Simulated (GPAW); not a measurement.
# A GW chain in GPAW: PtSeS (1T monolayer)

Wanted: ground state, empty states, screening and self-energy for PtSeS (1T monolayer).

Program: GPAW 26.7.0. Level of theory: LDA and many-body steps on it, plane waves. Results are calculated unless marked as measured.

Most raw output is cut from this account.

### Step 1. Set-up

The cell holds 3 atoms: 1 Pt, 1 S and 1 Se. Its edges and angles: a = 3.660 Å, b = 3.660 Å, c = 13.600 Å, α = 90.0°, β = 90.0°, γ = 120.0°. It derives from PtSeS. Vacuum lies along c.

The start is a generated structure, not a measured one. Spin-orbit coupling is left out unless a step names it.

### Step 2. Relaxation

This step: GPAW 26.7.0; DFT, LDA, plane waves, PAW.

Gaps follow bond lengths, so the structure is brought to rest first.

File run.py:

```python
import json
import numpy as np
from gpaw.mpi import world
from ase import Atoms
from ase.constraints import FixSymmetry
from ase.filters import FrechetCellFilter
from ase.optimize import BFGS
from gpaw import GPAW, PW, FermiDirac

atoms = Atoms(['Pt', 'S', 'Se'],
    cell=[[3.6600000000, 0.0000000000, 0.0000000000],
      [-1.8300000000, 3.1696529779, 0.0000000000],
      [0.0000000000, 0.0000000000, 13.6000000000]],
    scaled_positions=[[0.0000000000, 0.0000000000, 0.5000000000],
      [0.3333333333, 0.6666666667, 0.5941176470],
      [0.6666666667, 0.3333333333, 0.4058823530]],
    pbc=(True, True, False))
atoms.set_constraint(FixSymmetry(atoms))
atoms.calc = GPAW(mode=PW(550),
    xc='LDA',
    kpts={'size': (9, 9, 1), 'gamma': True},
    occupations=FermiDirac(0.02),
    convergence={'density': 1e-5},
    txt='relax.txt')
steps = []
opt = BFGS(FrechetCellFilter(atoms, mask=[1, 1, 0, 0, 0, 1]), logfile='bfgs.log')
opt.attach(lambda: steps.append([atoms.get_potential_energy(), atoms.cell[:], atoms.positions.copy(), atoms.get_forces()]))
converged = opt.run(fmax=0.03, steps=50)
res = {'converged': bool(converged), 'steps': steps, 'cell': atoms.cell[:], 'frac': atoms.get_scaled_positions()}

if world.rank == 0:
    with open('result.json', 'w') as f:
        json.dump(res, f, default=lambda x: x.tolist())
```

Run with:

```
$ mpirun -n 8 gpaw python run.py
```

Wall time 2.1 min (8 MPI ranks of Arm Neoverse V1, shared host); peak memory 1.7 GiB.

The steps of the relaxation:

```tsv
step	energy less that of the first step (eV)	largest force (eV/Å)
1	0.0000	1.2712
2	-0.0564	0.9125
3	-0.1138	0.2328
4	-0.1155	0.0528
5	-0.1157	0.0483
6	-0.1163	0.0814
7	-0.1164	0.0725
8	-0.1166	0.0193
```

The atoms that moved most (Å):

```tsv
atom	dx	dy	dz	length
S2	0.000	0.000	-0.047	0.047
Pt1	0.000	0.000	0.045	0.045
```

The relaxed structure:

```xyz
3
Lattice="3.5848 0.0000 0.0000 -1.7924 3.1045 0.0000 0.0000 0.0000 13.6000" Properties=species:S:1:pos:R:3
Pt    0.0000    0.0000    6.8452
S     0.0000    2.0697    8.0327
Se    1.7924    1.0348    5.5221
```

### Step 3. Ground state

The ground-state density comes first.

File run.py:

```python
import json
import numpy as np
from gpaw.mpi import world
from ase import Atoms
from gpaw import GPAW, PW, FermiDirac

atoms = Atoms(['Pt', 'S', 'Se'],
    cell=[[3.5847789864, 0.0000000000, 0.0000000000],
      [-1.7923894932, 3.1045096691, 0.0000000000],
      [0.0000000000, 0.0000000000, 13.6000000000]],
    scaled_positions=[[0.0000000000, 0.0000000000, 0.5033262179],
      [0.3333333333, 0.6666666667, 0.5906378136],
      [0.6666666667, 0.3333333333, 0.4060377011]],
    pbc=(True, True, False))
calc = GPAW(mode=PW(450),
    xc='LDA',
    kpts={'size': (12, 12, 1), 'gamma': True},
    occupations=FermiDirac(0.001),
    nbands=-7,
    convergence={'density': 1e-6, 'bands': -3},
    maxiter=100,
    txt='gs.txt')
atoms.calc = calc
res = {'energy': atoms.get_potential_energy(), 'forces': atoms.get_forces(), 'stress': atoms.get_stress()}
kpts = calc.get_ibz_k_points()
res['kpts'] = kpts
res['eigenvalues'] = [calc.get_eigenvalues(kpt=k) for k in range(len(kpts))]
res['n_electrons'] = calc.get_number_of_electrons()
calc.write('gs.gpw')

if world.rank == 0:
    with open('result.json', 'w') as f:
        json.dump(res, f, default=lambda x: x.tolist())
```

Run with:

```
$ mpirun -n 8 gpaw python run.py
```

It took 57 s on 8 MPI ranks; peak memory 1.3 GiB.

This step gave:

```yaml
total_energy: -17.71 eV
gap: 1.522 eV
k_of_the_valence_top: 0.3333, -0.1667, 0
k_of_the_conduction_bottom: 0.25, 0, 0
least_direct_gap: 1.702 eV
```

The gap is indirect, with the least direct gap 0.18 eV higher.

### Step 4. Bands along the symmetry lines

Levels along a band path, at the cheap level, show where the edges lie and whether the meshes to come will hold them.

File run.py:

```python
import json
import numpy as np
from gpaw.mpi import world
from gpaw import GPAW

path = [[0.000000, 0.000000, 0.000000],
    [0.062500, 0.000000, 0.000000],
    [0.125000, 0.000000, 0.000000],
    [0.187500, 0.000000, 0.000000],
    [0.250000, 0.000000, 0.000000],
    [0.312500, 0.000000, 0.000000],
    [0.375000, 0.000000, 0.000000],
    [0.437500, 0.000000, 0.000000],
    [0.500000, 0.000000, 0.000000],
    [0.479167, 0.041667, 0.000000],
    [0.458333, 0.083333, 0.000000],
    [0.437500, 0.125000, 0.000000],
    [0.416667, 0.166667, 0.000000],
    [0.395833, 0.208333, 0.000000],
    [0.375000, 0.250000, 0.000000],
    [0.354167, 0.291667, 0.000000],
    [0.333333, 0.333333, 0.000000],
    [0.291667, 0.291667, 0.000000],
    [0.250000, 0.250000, 0.000000],
    [0.208333, 0.208333, 0.000000],
    [0.166667, 0.166667, 0.000000],
    [0.125000, 0.125000, 0.000000],
    [0.083333, 0.083333, 0.000000],
    [0.041667, 0.041667, 0.000000],
    [0.000000, 0.000000, 0.000000]]
calc = GPAW('gs.gpw').fixed_density(kpts=path,
    symmetry='off',
    nbands=24,
    convergence={'bands': 20},
    txt='bands.txt')
res = {}
kpts = calc.get_ibz_k_points()
res['kpts'] = kpts
res['eigenvalues'] = [calc.get_eigenvalues(kpt=k) for k in range(len(kpts))]
res['n_electrons'] = calc.get_number_of_electrons()

if world.rank == 0:
    with open('result.json', 'w') as f:
        json.dump(res, f, default=lambda x: x.tolist())
```

Run with:

```
$ mpirun -n 8 gpaw python run.py
```

Run time: 68 s. Hardware: 8 MPI ranks; peak memory 1.4 GiB.

Numbers from this step:

* gap: 1.513 eV
* k of the valence top: 0.125, 0.125, 0
* k of the conduction bottom: 0.25, 0, 0
* least direct gap: 1.696 eV

The gap is 1.513 eV, −0.010 eV from the run before at this level.

Electronic bands along the path, in eV, zero at the top of the highest filled band:

```tsv
point	band 11	band 12	band 13	band 14	band 15	band 16	band 17	band 18
Γ	-1.23	-0.66	-0.13	-0.13	3.23	3.23	4.88	5.56
halfway	-2.27	-0.64	-0.41	-0.20	1.51	2.74	5.82	6.32
M	-2.42	-2.01	-1.99	-1.44	2.67	2.94	5.04	6.28
halfway	-2.62	-2.34	-1.34	-0.87	2.03	2.51	5.85	7.48
K	-2.85	-2.31	-1.06	-0.79	1.67	2.19	6.53	8.45
halfway	-2.32	-0.93	-0.70	-0.01	1.84	2.02	6.50	6.83
Γ	-1.23	-0.66	-0.13	-0.13	3.23	3.23	4.88	5.56
```

### Step 5. Empty states on the mesh, 12×12×1 mesh, 255 bands

The sums over transitions need many empty states on a uniform mesh; this step solves for them.

File run.py:

```python
import json
import numpy as np
from gpaw.mpi import world
from gpaw import GPAW

calc = GPAW('gs.gpw').fixed_density(kpts={'size': (12, 12, 1), 'gamma': True},
    parallel={'domain': 1, 'band': 1},
    txt='nscf.txt')
calc.diagonalize_full_hamiltonian(nbands=255)
calc.write('full.gpw', mode='all')
res = {}
kpts = calc.get_ibz_k_points()
res['kpts'] = kpts
res['eigenvalues'] = [calc.get_eigenvalues(kpt=k) for k in range(len(kpts))]
res['n_electrons'] = calc.get_number_of_electrons()

if world.rank == 0:
    with open('result.json', 'w') as f:
        json.dump(res, f, default=lambda x: x.tolist())
```

Run with:

```
$ mpirun -n 8 gpaw python run.py
```

Elapsed: 3.7 min, on 8 MPI ranks; peak memory 7.9 GiB; 24 min of CPU time.

This step gave:

| Quantity | Value |
| --- | --- |
| gap | 1.522 eV |
| k of the valence top | 0.3333, -0.1667, 0 |
| k of the conduction bottom | 0.25, 0, 0 |
| least direct gap | 1.702 eV |
| k points computed | 19 |
| lowest point of the top converged band, above the valence top | 76.7539 eV |

On this mesh the gap is 1.522 eV.

### Step 6. Screening and self-energy, 12×12×1 mesh, 114 bands, screening to 48 eV

G0W0 replaces the xc potential by the self-energy, built once from these orbitals. Only a window of levels is corrected, while the sums run over the empty bands that the input names.

This step: G0W0 on LDA, plane waves, PAW.

File run.py:

```python
import json
import numpy as np
from gpaw.mpi import world
from gpaw.response.g0w0 import G0W0

gw = G0W0('full.gpw',
    filename='gw',
    kpts=[0, 4, 5, 6],
    bands=(12, 16),
    ecut=48,
    nbands=114,
    truncation='2D',
    integrate_gamma='sphere',
    q0_correction=True,
    frequencies={'type': 'nonlinear', 'domega0': 0.15, 'omega2': 15.0},
    eta=0.1,
    nblocksmax=True)
gw.calculate()
res = {mode: {k: v for k, v in r.items() if k != 'sigma_eskwn'}
       for mode, r in gw.all_results.items()}

if world.rank == 0:
    with open('result.json', 'w') as f:
        json.dump(res, f, default=lambda x: x.tolist())
```

Run with:

```
$ mpirun -n 8 gpaw python run.py
```

It took 8.9 min on 8 MPI ranks; peak memory 4.1 GiB; 54 min of CPU time.

This step gave:

```
G0W0 gap on the mesh                         : 2.660 eV
least direct G0W0 gap on the computed points : 2.874 eV
Z at the valence top                         : 0.7224
Z at the conduction bottom                   : 0.7505
starting gap on the mesh                     : 1.522 eV
k of the valence top                         : 0.3333, -0.1667, 0
k of the conduction bottom                   : 0.25, 0, 0
```

The gap on the mesh goes from 1.52 eV to 2.66 eV, a correction of +1.14 eV.

Limits: finite bands, cutoff and mesh; no spin polarisation; d states lean on the start; no spin-orbit coupling. v1 is the top filled band, c1 the lowest empty one. The levels before and after the correction (eV, zero at the valence-band top of each column):

```tsv
	conduction bottom	valence top
Kohn-Sham	1.52	0.00
G0W0	2.66	0.00
```

```tsv
	level	energy (eV)
Kohn-Sham	(0.25 0 0) v2	-0.400
Kohn-Sham	(0.25 0 0) v1	-0.190
Kohn-Sham	(0.25 0 0) c1	1.522
Kohn-Sham	(0.25 0 0) c2	2.753
Kohn-Sham	(0.333 -0.167 0) v2	-0.693
Kohn-Sham	(0.333 -0.167 0) v1	0.000
Kohn-Sham	(0.333 -0.167 0) c1	1.852
Kohn-Sham	(0.333 -0.167 0) c2	2.031
G0W0	(0.25 0 0) v2	-0.343
G0W0	(0.25 0 0) v1	-0.214
G0W0	(0.25 0 0) c1	2.660
G0W0	(0.25 0 0) c2	4.283
G0W0	(0.333 -0.167 0) v2	-0.648
G0W0	(0.333 -0.167 0) v1	0.000
G0W0	(0.333 -0.167 0) c1	2.988
G0W0	(0.333 -0.167 0) c2	3.236
```

### Step 7. Where the time went

Times are wall times on 8 MPI ranks of Arm Neoverse V1, shared host, good to a factor of about two.

```tsv
step	time	share	memory (GiB)
relaxation	2.1 min	12 %	1.7
ground state	57 s	6 %	1.3
bands along the symmetry lines	68 s	7 %	1.4
empty states on the mesh	3.7 min	22 %	7.9
screening and self-energy	8.9 min	53 %	4.1
```

### Step 8. What came out

```json
{"LDA gap": "1.51 eV, indirect", "G0W0 gap on the mesh": "2.66 eV", "GW settings": "12×12×1 mesh, 114 bands, screening to 48 eV, full frequency, Hilbert transform", "known limits": "not at the basis limit; no spin polarisation; d states lean on the start; no spin-orbit coupling"}
```

**Reading.** G0W0 moves the gap on the mesh from 1.52 eV to 2.66 eV (+1.14 eV), with Z of 0.72 and 0.75 at the edges. The dearest step here is «screening and self-energy». Bands and cutoff are finite, so the gap is not at the basis limit. The miss can reach some tenths of an eV and take either sign; the mesh is an error of its own. These stock PAW sets were not made for GW; the filled d or f shell of Se lies in the frozen core, which bears on start and correction. The runs have no spin polarisation. For a closed low-spin shell that is the natural state; where a d or f shell is open it is a constraint, and the gap is then not the crystal's own. With d states at the gap, one-shot GW leans hard on its start. The many-body steps are scalar-relativistic: spin-orbit coupling is not in them.

[Paths, hosts, dates, memory and timing lines, banners, echoed tables and standing remarks are left out of the program output.]

[Logs are printed without paths, hosts, clocks, repeated set-up lines and the standing remarks that a program may print on its own settings, such as how far it seeks lower states.]

[Runs of the session that timed out or met a known fault of the program may be left out.]

[Hosts, paths, dates, database ids (printed as entryN), source tags and the programs' standing remarks are cut or masked in the printed files.]
